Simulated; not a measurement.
# CaNiAu in the AlB2 type: electron–phonon coupling and resistivity

Question: is the lattice of CaNiAu in the AlB2 type stable, and if so, what are its coupling constant and resistivity?

Program: an electronic-structure code. Level of theory: DFT PBE, scalar-relativistic, plane waves, PAW; PAW set soft_1. Results are calculated unless marked as measured.

The structure was built from a prototype and need not be the compound's stable phase.

## Step 1: The starting structure

Symmetry: P-6m2, No. 187, hexagonal system. The conventional cell has a = 4.280 Å, b = 4.280 Å, c = 4.495 Å, α = 90.00°, β = 90.00°, γ = 120.00°. Ca has 6 Ni at 3.34 Å and 6 Au at 3.34 Å nearest. Au has 3 Ni at 2.47 Å and 6 Ca at 3.34 Å nearest. Ni has 3 Au at 2.47 Å and 6 Ca at 3.34 Å nearest. Farther neighbours are not listed.

## Step 2: Relaxing cell and atoms

Lattice constant and positions set the bands and the force constants, so the cell is relaxed first.

input.yaml reads:

```yaml
crystal:
  lattice:
    - [4.28049, 0.0, 0.0]
    - [-2.14024, 3.70701, 0.0]
    - [0.0, 0.0, 4.49451]
  atoms:
    - { symbol: Ca, position: [0.0, 0.0, 0.0] }
    - { symbol: Au, position: [0.33333333, 0.66666667, 0.5] }
    - { symbol: Ni, position: [0.66666667, 0.33333333, 0.5] }
kpoints:
  mp_grid: { grid: [9, 9, 8] }
hamiltonian:
  xc: pbe
  pseudopotentials: { kind: paw, paw: { folder: soft_1 } }
scf:
  occupations: { method: gaussian, width: 0.1 }
output:
  forces: true
  stress: true
  eigenvalues: true
relax:
  adjacent_minimum: "off"
  f_tol: 0.005
  max_steps: 80
  cell: { stress_tol: 0.05 }
```

Run with:

```console
dft run input.yaml --threads 4 --pin off --max-ram 12288MiB --backend cpu --events-out ev --progress --plain --runs-dir out
```

Numbers of over 12 decimals in the logs are rounded to 6 here.

The log of the run:

```text
Engine: dft, aarch64-unknown-linux-gnu
Pseudopotentials: kind: paw
Pseudopotential: Ca, paw, valence charge 10, recommended cutoff 420 eV (normal), soft_1/Ca.paw
Pseudopotential: Au, paw, valence charge 19, recommended cutoff 420 eV (normal), soft_1/Au.paw
Pseudopotential: Ni, paw, valence charge 18, recommended cutoff 420 eV (normal), soft_1/Ni.paw
Functional definition: PBE
  parameter kappa = 0.804
  parameter beta = 0.066725
  exchange = pbe_x(kappa = kappa, mu = beta*pi^2/3)
  correlation = pbe_c(beta = beta)
Crystal: 3 atoms, lattice volume = 71.318 Å³
Basis set: ecut = 420 eV, 1413 PW (Γ), exchange–correlation on 60×60×64 points (8 copies of the dense FFT grid, shifted against one another)
Bands: 29, of which v1, the nominal top of the filled ones, is band 24 counted from 1 (23 counted from 0)
Symmetry: 12 space group operations
Space group: P-6m2 (ITA 187), of the structure as read, at distance tolerance 4.1e-5 Å
k-points: 60 of 648 (time reversal used)
Non-local potential: Ca, projectors of the file, l = 0: 3, l = 1: 2, l = 2: 2
Non-local potential: Au, projectors of the file, l = 0: 3, l = 1: 2, l = 2: 2, l = 3: 1
Non-local potential: Ni, projectors of the file, l = 0: 3, l = 1: 2, l = 2: 3, l = 3: 1
PAW form: soft (Blöchl's): semilocal exchange-correlation on the pseudo side does not see the compensation charge
PAW one-centre angular grid: Ca, 110 points (default); XC on 64 Gauss nodes
PAW one-centre angular grid: Au, 590 points (default); XC on 64 Gauss nodes
PAW one-centre angular grid: Ni, 590 points (default); XC on 64 Gauss nodes
Initial density: superposition of atomic densities (chi_scale 0.1, normalization cell, long waves kept (reshape's long-wave potential 0.00 eV rms))
Initial wavefunctions: pseudopotential atomic-orbital guess
Functional: x = pbe(κ = 0.804, μ = 0.219515), c = pbe(β = 0.066725)
SCF iter   1: F=—  HF=-20825.226667 eV  |F-HF|=—  |Δ(HF+E_count)|=         —  Δρ=3.75e-1  dr2=1.67e2  ethr=3.10e-3  ⟨swp⟩=7.5  Hψ=8097  notcnv=0
preconditioner: auto → Kerker (q_TF=auto, 2.545 Å⁻¹)  [metal: Δε(μ)=0.003 eV  Ē_g=4.606 eV  σ=0.100 eV  W_gap=0.02  n_scr=20 (ndim 8)  ℏωp=21.1 eV  f_vac=0.000  D(μ)=6.23/eV (n_scr^D=70)]
SCF iter   2: F=—  HF=-20813.501062 eV  |F-HF|=—  |Δ(HF+E_count)|=    1.17e1  Δρ=1.89e-1  dr2=2.69e1  ethr=3.10e-3  ⟨swp⟩=4.0  Hψ=4722  notcnv=0  defer=29
SCF iter   3: F=—  HF=-20809.563395 eV  |F-HF|=—  |Δ(HF+E_count)|=    3.94e0  Δρ=5.73e-2  dr2=4.41e0  ethr=3.10e-3  ⟨swp⟩=3.0  Hψ=4039  notcnv=0  defer=48
SCF iter   4: F=—  HF=-20808.918102 eV  |F-HF|=—  |Δ(HF+E_count)|=   6.45e-1  Δρ=3.41e-2  dr2=1.12e0  ethr=3.10e-3  ⟨swp⟩=2.0  Hψ=2990  notcnv=0  defer=51
SCF iter   5: F=—  HF=-20808.756144 eV  |F-HF|=—  |Δ(HF+E_count)|=   1.62e-1  Δρ=8.47e-3  dr2=1.03e-1  ethr=2.39e-3  ⟨swp⟩=2.4  Hψ=2564  notcnv=0  defer=54
SCF iter   6: F=—  HF=-20808.740860 eV  |F-HF|=—  |Δ(HF+E_count)|=   1.53e-2  Δρ=2.63e-3  dr2=1.58e-2  ethr=2.19e-4  ⟨swp⟩=2.1  Hψ=2399  notcnv=0  defer=54
SCF iter   7: F=—  HF=-20808.739117 eV  |F-HF|=—  |Δ(HF+E_count)|=   1.74e-3  Δρ=2.22e-3  dr2=8.56e-3  ethr=3.36e-5  ⟨swp⟩=1.3  Hψ=1800  notcnv=0  defer=54
SCF iter   8: F=—  HF=-20808.737709 eV  |F-HF|=—  |Δ(HF+E_count)|=   1.41e-3  Δρ=1.86e-3  dr2=3.36e-3  ethr=1.82e-5  ⟨swp⟩=2.1  Hψ=2058  notcnv=0  defer=54
SCF iter   9: F=—  HF=-20808.737276 eV  |F-HF|=—  |Δ(HF+E_count)|=   4.33e-4  Δρ=2.01e-4  dr2=5.65e-5  ethr=7.14e-6  ⟨swp⟩=1.9  Hψ=1896  notcnv=0  defer=54
SCF iter  10: F=—  HF=-20808.737262 eV  |F-HF|=—  |Δ(HF+E_count)|=   1.46e-5  Δρ=1.01e-4  dr2=8.75e-6  ethr=1.20e-7  ⟨swp⟩=2.2  Hψ=2569  notcnv=0  defer=53
SCF iter  11: F=—  HF=-20808.737260 eV  |F-HF|=—  |Δ(HF+E_count)|=   1.35e-6  Δρ=3.81e-5  dr2=6.38e-7  ethr=1.86e-8  ⟨swp⟩=2.0  Hψ=2441  notcnv=0  defer=53
SCF iter  12: F=—  HF=-20808.737260 eV  |F-HF|=—  |Δ(HF+E_count)|=   1.51e-7  Δρ=1.05e-5  dr2=1.53e-7  ethr=2.13e-10  ⟨swp⟩=9.5  Hψ=8813  notcnv=0
SCF iter  13: F=-20808.737260 eV  HF=-20808.737260 eV  |F-HF|=1.15e-8  |Δ(HF+E_count)|=   1.69e-8  Δρ=4.72e-6  dr2=2.59e-8  ethr=2.13e-10  ⟨swp⟩=4.0  Hψ=5473  notcnv=0
SCF 1 converged in 13 iterations: F = -20808.737260 eV  dr2 = 2.59e-8
  greatest PAW one-centre occupation: 1.001 electrons in one spin orbital (limit 2), on the Ni atom at site 2 (counted from 0), in its partial waves of l = 1
relax step   1: F+E_penalty+E_count = -20808.73726016 eV  Δ(F+E_penalty+E_count) = +0.000e0 eV  max|allowed force component| = 8.712e-17 eV/Å  Δτ_max = 0.0000 Å  P = -4.232 GPa  Ω = 71.318 Å³  (13 SCF iters, dr2 threshold 1.00e-7 eV, accepted)
Crystal: 3 atoms, lattice volume = 66.889 Å³
Basis set: ecut = 420 eV, 1317 PW (Γ), exchange–correlation on 60×60×64 points (8 copies of the dense FFT grid, shifted against one another)
Initial density: handed on by an earlier stage of this run
Initial wavefunctions: those handed on with the density
iter 1 solved again at ethr=4.76e-4 eV; its pass at ethr=3.10e-3 eV (dr2=2.24e-1 eV) is discarded
SCF iter   1: F=—  HF=-20808.910584 eV  |F-HF|=—  |Δ(HF+E_count)|=         —  Δρ=1.55e-2  dr2=2.25e-1  ethr=4.76e-4  ⟨swp⟩=1.0  Hψ=10012  notcnv=0
preconditioner: auto → Kerker (q_TF=auto, 2.572 Å⁻¹)  [metal: Δε(μ)=0.073 eV  Ē_g=9.585 eV  σ=0.100 eV  W_gap=0.37  n_scr=20 (ndim 8)  ℏωp=24.5 eV  f_vac=0.000  D(μ)=1.66/eV (n_scr^D=8)]
SCF iter   2: F=—  HF=-20808.882274 eV  |F-HF|=—  |Δ(HF+E_count)|=   2.83e-2  Δρ=6.46e-3  dr2=5.31e-2  ethr=4.76e-4  ⟨swp⟩=2.0  Hψ=1933  notcnv=0
SCF iter   3: F=—  HF=-20808.871501 eV  |F-HF|=—  |Δ(HF+E_count)|=   1.08e-2  Δρ=1.89e-3  dr2=3.59e-3  ethr=1.13e-4  ⟨swp⟩=2.0  Hψ=2558  notcnv=0
SCF iter   4: F=—  HF=-20808.870695 eV  |F-HF|=—  |Δ(HF+E_count)|=   8.07e-4  Δρ=1.34e-3  dr2=1.19e-3  ethr=7.63e-6  ⟨swp⟩=2.3  Hψ=3508  notcnv=0
SCF iter   5: F=—  HF=-20808.870521 eV  |F-HF|=—  |Δ(HF+E_count)|=   1.74e-4  Δρ=3.78e-4  dr2=8.47e-5  ethr=2.53e-6  ⟨swp⟩=1.8  Hψ=1898  notcnv=0  defer=1
SCF iter   6: F=—  HF=-20808.870509 eV  |F-HF|=—  |Δ(HF+E_count)|=   1.14e-5  Δρ=1.14e-4  dr2=1.11e-5  ethr=1.80e-7  ⟨swp⟩=2.4  Hψ=2654  notcnv=0  defer=1
SCF iter   7: F=—  HF=-20808.870509 eV  |F-HF|=—  |Δ(HF+E_count)|=   5.70e-7  Δρ=5.73e-5  dr2=1.48e-6  ethr=2.36e-8  ⟨swp⟩=2.0  Hψ=2617  notcnv=0  defer=1
SCF iter   8: F=-20808.870509 eV  HF=-20808.870509 eV  |F-HF|=4.90e-8  |Δ(HF+E_count)|=   9.68e-8  Δρ=1.85e-5  dr2=2.55e-7  ethr=6.38e-10  ⟨swp⟩=8.6  Hψ=9032  notcnv=0
SCF 2 converged in 8 iterations: F = -20808.870509 eV  dr2 = 2.55e-7
[...]
SCF iter   1: F=—  HF=-20808.957722 eV  |F-HF|=—  |Δ(HF+E_count)|=         —  Δρ=1.24e-2  dr2=1.27e-1  ethr=2.67e-4  ⟨swp⟩=2.0  Hψ=11177  notcnv=0
preconditioner: auto → Kerker (q_TF=auto, 2.593 Å⁻¹)  [metal: Δε(μ)=0.070 eV  Ē_g=9.734 eV  σ=0.100 eV  W_gap=0.36  n_scr=20 (ndim 8)  ℏωp=25.0 eV  f_vac=0.000  D(μ)=1.78/eV (n_scr^D=8)]
SCF iter   2: F=—  HF=-20808.941785 eV  |F-HF|=—  |Δ(HF+E_count)|=   1.59e-2  Δρ=5.57e-3  dr2=3.38e-2  ethr=2.67e-4  ⟨swp⟩=2.4  Hψ=2503  notcnv=0
SCF iter   3: F=—  HF=-20808.935737 eV  |F-HF|=—  |Δ(HF+E_count)|=   6.05e-3  Δρ=1.44e-3  dr2=1.53e-3  ethr=7.19e-5  ⟨swp⟩=2.0  Hψ=2716  notcnv=0
SCF iter   4: F=—  HF=-20808.935465 eV  |F-HF|=—  |Δ(HF+E_count)|=   2.72e-4  Δρ=7.91e-4  dr2=4.72e-4  ethr=3.25e-6  ⟨swp⟩=2.2  Hψ=3487  notcnv=0
SCF iter   5: F=—  HF=-20808.935373 eV  |F-HF|=—  |Δ(HF+E_count)|=   9.13e-5  Δρ=1.91e-4  dr2=5.13e-5  ethr=1.00e-6  ⟨swp⟩=2.0  Hψ=2354  notcnv=0
SCF iter   6: F=—  HF=-20808.935359 eV  |F-HF|=—  |Δ(HF+E_count)|=   1.47e-5  Δρ=9.86e-5  dr2=6.98e-6  ethr=1.09e-7  ⟨swp⟩=2.0  Hψ=2541  notcnv=0
SCF iter   7: F=—  HF=-20808.935358 eV  |F-HF|=—  |Δ(HF+E_count)|=   6.84e-7  Δρ=4.54e-5  dr2=9.40e-7  ethr=1.48e-8  ⟨swp⟩=2.0  Hψ=2715  notcnv=0  defer=1
SCF iter   8: F=-20808.935358 eV  HF=-20808.935358 eV  |F-HF|=9.42e-8  |Δ(HF+E_count)|=   5.88e-8  Δρ=2.23e-5  dr2=2.98e-7  ethr=6.38e-10  ⟨swp⟩=9.2  Hψ=9293  notcnv=0
SCF 3 converged in 8 iterations: F = -20808.935358 eV  dr2 = 2.98e-7
relax step   3: F+E_penalty+E_count = -20808.93535774 eV  Δ(F+E_penalty+E_count) = -6.485e-2 eV  max|allowed force component| = 1.334e-16 eV/Å  Δτ_max = 0.0000 Å  P = +0.394 GPa  Ω = 63.752 Å³  energy of the carried Pulay correction = +1.384e-3 eV  (8 SCF iters, dr2 threshold 3.00e-7 eV, accepted)
[...]
relax step   4: F+E_penalty+E_count = -20808.94908955 eV  Δ(F+E_penalty+E_count) = -1.373e-2 eV  max|allowed force component| = 1.234e-17 eV/Å  Δτ_max = 0.0000 Å  P = +0.668 GPa  Ω = 62.350 Å³  energy of the carried Pulay correction = +1.616e-3 eV  (8 SCF iters, dr2 threshold 3.00e-7 eV, accepted)
[...]
relax step   5: F+E_penalty+E_count = -20808.95074141 eV  Δ(F+E_penalty+E_count) = -1.652e-3 eV  max|allowed force component| = 9.637e-17 eV/Å  Δτ_max = 0.0000 Å  P = +0.004 GPa  Ω = 63.106 Å³  energy of the carried Pulay correction = +1.464e-3 eV  (9 SCF iters, dr2 threshold 3.00e-7 eV, accepted)
Basis set: ecut = 420 eV, 1207 PW (Γ), exchange–correlation on 60×60×54 points (8 copies of the dense FFT grid, shifted against one another)
Initial wavefunctions: pseudopotential atomic-orbital guess (no wavefunctions were taken with the density)
iter 1 solved again at ethr=1.77e-5 eV; its pass at ethr=3.10e-3 eV (dr2=8.30e-3 eV) is discarded
SCF iter   1: F=—  HF=-20808.949306 eV  |F-HF|=—  |Δ(HF+E_count)|=         —  Δρ=2.54e-4  dr2=7.88e-6  ethr=1.77e-5  ⟨swp⟩=1.6  Hψ=10418  notcnv=0
eigensolver tolerance schedule: the retry pair's looser diagonalisation over-reported the residual by 1052.62 of it (diagonalisation noise at an unbounded share of the residual, at the tolerance the schedule requests for it); recorded, not acted on — ethr = c·dr2/N_el stays at c = 1.0e-1
preconditioner: auto → Kerker (q_TF=auto, 2.598 Å⁻¹)  [metal: Δε(μ)=0.014 eV  Ē_g=9.808 eV  σ=0.100 eV  W_gap=0.08  n_scr=20 (ndim 8)  ℏωp=25.2 eV  f_vac=0.000  D(μ)=1.91/eV (n_scr^D=20)]
SCF iter   2: F=—  HF=-20808.949367 eV  |F-HF|=—  |Δ(HF+E_count)|=   6.08e-5  Δρ=1.89e-4  dr2=9.36e-6  ethr=1.68e-8  ⟨swp⟩=2.8  Hψ=3347  notcnv=0
SCF iter   3: F=—  HF=-20808.949382 eV  |F-HF|=—  |Δ(HF+E_count)|=   1.48e-5  Δρ=4.79e-5  dr2=7.79e-7  ethr=1.68e-8  ⟨swp⟩=2.0  Hψ=2012  notcnv=0
SCF iter   4: F=—  HF=-20808.949383 eV  |F-HF|=—  |Δ(HF+E_count)|=   1.48e-6  Δρ=1.04e-5  dr2=4.92e-8  ethr=1.66e-9  ⟨swp⟩=2.0  Hψ=2110  notcnv=0
SCF iter   5: F=—  HF=-20808.949383 eV  |F-HF|=—  |Δ(HF+E_count)|=   2.50e-8  Δρ=6.34e-6  dr2=2.43e-8  ethr=1.05e-10  ⟨swp⟩=2.0  Hψ=3082  notcnv=0
SCF iter   6: F=—  HF=-20808.949383 eV  |F-HF|=—  |Δ(HF+E_count)|=  2.98e-10  Δρ=1.22e-6  dr2=1.01e-9  ethr=5.18e-11  ⟨swp⟩=1.0  Hψ=1740  notcnv=0
SCF iter   7: F=—  HF=-20808.949383 eV  |F-HF|=—  |Δ(HF+E_count)|=  1.38e-10  Δρ=3.76e-7  dr2=1.21e-10  ethr=2.16e-12  ⟨swp⟩=2.0  Hψ=2699  notcnv=0
SCF iter   8: F=-20808.949383 eV  HF=-20808.949383 eV  |F-HF|=0.00e0  |Δ(HF+E_count)|=  7.28e-12  Δρ=8.11e-8  dr2=6.94e-12  ethr=1.00e-12  ⟨swp⟩=5.2  Hψ=7131  notcnv=0
SCF 6 converged in 8 iterations: F = -20808.949383 eV  dr2 = 6.94e-12
relax step   6: F+E_penalty+E_count = -20808.94938348 eV  Δ(F+E_penalty+E_count) = +1.358e-3 eV  max|allowed force component| = 8.481e-17 eV/Å  Δτ_max = 0.0000 Å  P = +0.001 GPa  Ω = 63.106 Å³  stress off target by 1.51e-3 GPa  SCF on the basis re-selected at this cell (its energy is not comparable with the rows above)  (8 SCF iters)
basis re-selected at this cell: Δ(F+E_penalty+E_count) = +1.358e-3 eV, ΔP = -0.003 GPa vs the last step (what re-selecting the basis moved, of the pressure what is left beyond the Pulay correction that the steps carried, after the strain that the cell walked since its last selection, with what the two solves' SCF thresholds leave and, on support functions, any second-order correction that the steps lacked; it is no measure of the basis error at this ecutwfc). The dense FFT grid was sized anew with the basis: this SCF ran on 30×30×27 points, the steps before it on 30×30×32, so part of this shift can come from that change (see relax.cell in the input reference). [rest of the remark cut]
SCF converged after 8 iterations
Free energy (F): -20808.949383 eV
Harris-Foulkes:  -20808.949383 eV  (|F-HF|=0.00e0)
Internal energy: -20808.939834 eV  (E = F + TS)
E sigma→0 (E₀):  -20808.944609 eV
Entropy (-TS):   -0.009549 eV (-3.183 meV/atom)
Fermi energy:    11.735292 eV
--- Per-component energies (eV) ---
  E_band       = -866.601604
  E_kinetic    = 1172.747896
  E_local      = -7200.514748  (includes V_loc(G=0)·N_el)
  E_nonlocal   = 71.853938
  E_hartree    = 3365.887172
  E_xc         = -455.590708
  E_vxc        = -565.088582  (∫ρ·V_xc dr)
  E_paw        = -12258.420455  (= ΣΔE_a)
  E_vpaw       = -1077.377097  (= ΣTr[D̂ρ^β])
  E_aug_tail   = 0.002595  (compensation charges beyond the density's cutoff)
  E_ewald      = -5504.905524
  E_smearing   = -0.009549  (= −TS)
  E_closure    = 0.000000  (closes the sum)
  Σ components = -20808.949383   (vs F -20808.949383, Δ=0.00e0)
--- Forces (eV/Å), atoms counted from 1 ---
  atom   1  Ca    -0.00000000    -0.00000000     0.00000000
  atom   2  Au    -0.00000000    -0.00000000     0.00000000
  atom   3  Ni     0.00000000     0.00000000     0.00000000
  max |Σ_I F_I| component: 2.31e-17 eV/Å
--- Stress (GPa, compression-positive) ---
        0.001512       0.000000       0.000000
        0.000000       0.001512       0.000000
        0.000000       0.000000      -0.001143
  P = ⅓ Tr σ = 0.0006 GPa (0.006 kbar)
--- Band table (eV; the first three rows and the last of 60) ---
  k-point 0: bands = [... 20 lower, 10.6131, 10.8752, 10.8752, 13.8918, 13.8918, 14.4071, 15.4308, 16.3418, ... 1 higher]
  k-point 1: bands = [... 20 lower, 10.6485, 10.8672, 10.8672, 13.7750, 14.0898, 14.0898, 15.3945, 16.2267, ... 1 higher]
  k-point 2: bands = [... 20 lower, 10.6908, 10.8498, 10.8498, 12.3098, 14.6202, 14.6202, 15.8032, 15.9983, ... 1 higher]
  k-point 59: bands = [... 20 lower, 10.8463, 11.0395, 11.1601, 11.4577, 12.2280, 12.8119, 13.0422, 16.5391, ... 1 higher]
--- Relaxed structure (5 steps of the walk, 5 accepted, 1 SCFs on fresh bases) ---
  F+E_penalty+E_count = -20808.94938348 eV   max|allowed force component| = 8.481e-17 eV/Å   (the final SCF, on the basis selected at the relaxed cell)
  cell:  # Å, volume = 63.1057 Å³
    - [4.308681, -2.9057642456656082e-6, 0.0]
    - [-2.154338, 3.731428, 0.0]
    - [0.0, 0.0, 3.925090]
  atoms:
    - { symbol: Ca, position: [0, 0, 0.0] }
    - { symbol: Au, position: [0.333333, 0.666667, 0.500000] }
    - { symbol: Ni, position: [0.666667, 0.333333, 0.500000] }
```

It took 21 s on 4 threads of Arm Neoverse V2, shared host; peak memory 0.51 GiB.

This run has no spin polarisation, although Ni can carry a moment.

Relaxation path:

| step | energy less that of the first step (eV) | largest force component (eV/Å) | pressure (GPa) | volume (Å³) |
| --- | --- | --- | --- | --- |
| 1 | 0.0000 | 0.0000 | -4.23 | 71.32 |
| 2 | -0.1332 | 0.0000 | -1.56 | 66.89 |
| 3 | -0.1981 | 0.0000 | 0.39 | 63.75 |
| 4 | -0.2118 | 0.0000 | 0.67 | 62.35 |
| 5 | -0.2135 | 0.0000 | 0.00 | 63.11 |
| 6* | -0.2121 | 0.0000 | 0.00 | 63.11 |

Relaxation steps marked * repeat the geometry before them on a plane-wave basis chosen anew for their cell, so energy and pressure can jump there.

Forces are held to the 12 operations that the run works with; a distortion that breaks them can't arise in this run.

| cell as run | before | after | change |
| --- | --- | --- | --- |
| a (Å) | 4.280 | 4.309 | +0.7 % |
| b (Å) | 4.280 | 4.309 | +0.7 % |
| c (Å) | 4.495 | 3.925 | -12.7 % |
| volume (Å³/atom) | 23.77 | 21.04 | -11.5 % |

The relaxed structure:

```
Ca Au Ni
1.0
     4.30868    0.00000    0.00000
    -2.15434    3.73143    0.00000
     0.00000    0.00000    3.92509
Ca Au Ni
1 1 1
Direct
  0.00000 0.00000 0.00000
  0.33333 0.66667 0.50000
  0.66667 0.33333 0.50000
```

This step gave:

- pressure: 6.27e-4 GPa
- volume per atom: 21.04 Å³/atom
- metallic on mesh: yes
- gap on the k-mesh: 0 eV

The largest force is now zero by symmetry and the largest stress component 0.0015 GPa.

## Step 3: Relaxing cell and atoms

The cell moved far, so the relaxation is started again from the new cell to confirm it.

input.yaml, the sections that differ from step 2:

```yaml
crystal:
  lattice:
    - [4.3086806367, -2.9058e-06, 0.0]
    - [-2.1543378019, 3.7314283411, 0.0]
    - [0.0, 0.0, 3.9250904681]
  atoms:
    - { symbol: Ca, position: [0.0, 0.0, 0.0] }
    - { symbol: Au, position: [0.3333333333, 0.6666666667, 0.5] }
    - { symbol: Ni, position: [0.6666666667, 0.3333333333, 0.5] }
# kpoints, hamiltonian, scf, output, relax: as in step 2
```

The log of the run:

```text
[the first part of the log is left out]
  E_vxc        = -565.088572  (∫ρ·V_xc dr)
  E_paw        = -12258.420484  (= ΣΔE_a)
  E_vpaw       = -1077.377083  (= ΣTr[D̂ρ^β])
  E_aug_tail   = 0.002595  (compensation charges beyond the density's cutoff)
  E_ewald      = -5504.905524
  E_smearing   = -0.009549  (= −TS)
  E_closure    = 0.000000  (closes the sum)
  Σ components = -20808.949383   (vs F -20808.949383, Δ=0.00e0)
[...]
--- Stress (GPa, compression-positive) ---
        0.001506      -0.000000       0.000000
       -0.000000       0.001506       0.000000
        0.000000       0.000000      -0.001141
  P = ⅓ Tr σ = 0.0006 GPa (0.006 kbar)
--- Band table (eV; the first three rows and the last of 60) ---
[...]
--- Relaxed structure (1 steps of the walk, 1 accepted, 1 SCFs on fresh bases) ---
[...]
cell:  # Å, volume = 63.1057 Å³
    - [4.308681, -2.905773085164631e-6, 0.0]
    - [-2.154338, 3.731428, 0.0]
    - [0.0, 0.0, 3.9250904681]
  atoms:
    - { symbol: Ca, position: [0.0, 0.0, 0.0] }
    - { symbol: Au, position: [0.333333, 0.666667, 0.500000] }
    - { symbol: Ni, position: [0.666667, 0.333333, 0.500000] }
```

Run time: 6.6 s. Hardware: 4 threads; peak memory 0.48 GiB.

Little changed from the start: no atom moved by 0.005 Å and no cell edge by 0.1 %.

Numbers from this step:

| Property | Result |
| --- | --- |
| pressure | 6.24e-4 GPa |

The largest force is now zero by symmetry and the largest stress component 0.0015 GPa.

(Part 1 of 3 ends here.)

[Logs are printed without paths, hosts, clocks, repeated set-up lines and the standing remarks that a program may print on its own settings, such as how far it seeks lower states.]

[Hosts, paths, dates, database ids (printed as entryN), source tags and the programs' standing remarks are cut or masked in the printed files.]
